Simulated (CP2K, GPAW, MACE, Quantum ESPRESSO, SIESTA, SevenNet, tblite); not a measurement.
**Other levels on Al(111)/Mo(100) interface (82 atoms)**

The cell holds 82 atoms: 40 Al and 42 Mo. Cell: a = 13.050 Å, b = 11.401 Å, c = 9.731 Å, α = 90.0°, β = 90.0°, γ = 109.4°. Fcc Al(111), 2 repeat layers, 20 surface cells, strained -0.56 and -0.47 %; bcc Mo(100), 3 layers, 14 cells, +0.57 and +0.48 %; outer planes 2.58 Å apart and 2.57 Å at the second interface of the periodic stack; minimised with a classical potential (one cell length free). Then every atom was moved at random, 0.02 Å r.m.s. a Cartesian component. Regions: Al, 40 atoms (40 Al); Mo, 42 atoms (42 Mo).

Geometry: as built.

The reference, a calculation:

- method: Kohn-Sham DFT, PBE, SSSP efficiency 1.3.0 pseudopotentials, plane waves (Quantum ESPRESSO 7.5); sssp-pbe-1.3.0-efficiency, cutoffs 45/360 Ry, Γ point
- r.m.s. force component: 0.3835 eV/Å
- longest force: 1.59 eV/Å
- pressure: -1.149 GPa
- time: 5 min on 4 MPI ranks of Arm Neoverse V2, shared host
- CPU time: 20 min

**Question.** The same geometry is run in other programs. How far does each lie from the reference?
- QE PBE+D3(BJ), sssp-1.3.0-efficiency, 45/360 Ry (Quantum ESPRESSO 7.5; 4 MPI ranks)
- CP2K PBE, DZVP-UZH, 600/50 Ry, diagonalisation (CP2K 2026.2; 4 MPI ranks)
- MACE MP-0b3 medium potential (MACE MP-0b3 medium; 1 thread)
- CP2K PBE, DZVP-UZH, 420/50 Ry, diagonalisation (CP2K 2026.2; 4 MPI ranks)
- MACE MPA-0 medium potential (MACE MPA-0 medium; 1 thread)
- CP2K PBE, DZVP-UZH, 210/50 Ry, diagonalisation (CP2K 2026.2; 4 MPI ranks)
- SevenNet l3i5 potential (SevenNet l3i5; 1 thread)
- SIESTA PBEsol, DZP, shift 0.01 Ry, mesh 300 Ry (SIESTA 5.4.2; 2 MPI ranks)
- CP2K PBE, SZV-MOLOPT-SR, 600/50 Ry, diagonalisation (CP2K 2026.2; 2 threads)
- SIESTA PBE, DZP, shift 0.01 Ry, mesh 300 Ry (SIESTA 5.4.2; 2 MPI ranks)

Differences are against the plane-wave reference, forces as r.m.s. over components; share is that over the reference's r.m.s. force, slope the least-squares factor from reference forces to these. Total energies of different programs have different zeros and aren't compared.

```tsv
run	Δ force, r.m.s. (meV/Å)	share (%)	slope	Δ pressure (GPa)	cores	CPU time	memory (GiB)
reference	-	-	-	-	4	20 min	3.5
QE PBE+D3(BJ), sssp-1.3.0-efficiency, 45/360 Ry	16.3	4.26	1.008	-4.89	4	20 min	3.6
CP2K PBE, DZVP-UZH, 600/50 Ry, diagonalisation	42.4	11.0	1.008	1.02	4	-	-
MACE MP-0b3 medium potential	327	85.3	0.429	3.86	1	-	-
CP2K PBE, DZVP-UZH, 420/50 Ry, diagonalisation (coarse)	42.4	11.0	1.008	1.02	4	-	-
MACE MPA-0 medium potential	267	69.7	0.510	0.0845	1	-	-
CP2K PBE, DZVP-UZH, 210/50 Ry, diagonalisation (coarse)	42.5	11.1	1.008	1.01	4	-	-
SevenNet l3i5 potential	310	80.9	0.382	1.05	1	-	-
SIESTA PBEsol, DZP, shift 0.01 Ry, mesh 300 Ry	79.2	20.6	1.063	-4.73	2	-	-
CP2K PBE, SZV-MOLOPT-SR, 600/50 Ry, diagonalisation (coarse)	218	56.7	0.951	4.82	2	-	-
SIESTA PBE, DZP, shift 0.01 Ry, mesh 300 Ry	39.2	10.2	1.006	-0.439	2	-	-
```

Rows marked coarse were listed beforehand as settings not expected to be converged; some can still land near the reference.

CPU time is summed over cores on a shared host, where runs went side by side, so it is rough. Memory under MPI is the largest rank's times the ranks.

The PBE runs in local orbitals, coarse settings apart, differ by 10 % (SIESTA PBE, DZP, shift 0.01 Ry, mesh 300 Ry) to 11 % (CP2K PBE, DZVP-UZH, 600/50 Ry, diagonalisation); basis, grid and potentials can all enter. Machine-learned potentials differ by 70 % (MACE MPA-0 medium potential) to 85 % (MACE MP-0b3 medium potential); they were trained on other programs' data. Among those trained on PBE data the slope goes as low as 0.38, with a correlation of 0.59, so directions differ as well as sizes. In the reference's own program, potentials and cutoffs, a change of model alone moves forces by 4.3 % (QE PBE+D3(BJ), sssp-1.3.0-efficiency, 45/360 Ry). Other rows with another functional or a dispersion term differ by 21 % (SIESTA PBEsol, DZP, shift 0.01 Ry, mesh 300 Ry), which mixes the change of model with differences of basis and potentials. Machine-learned potentials mimic data converged in k, so the reference's own k-point error enters their differences. The electronic-structure runs sample only Γ, in a cell whose shortest periodic width is 10 Å, which is coarse for a cell with partly filled levels.

[Logs are printed without paths, hosts, clocks, repeated set-up lines and the standing remarks that a program may print on its own settings, such as how far it seeks lower states.]

[Hosts, paths, dates, database ids (printed as entryN), source tags and the programs' standing remarks are cut or masked in the printed files.]
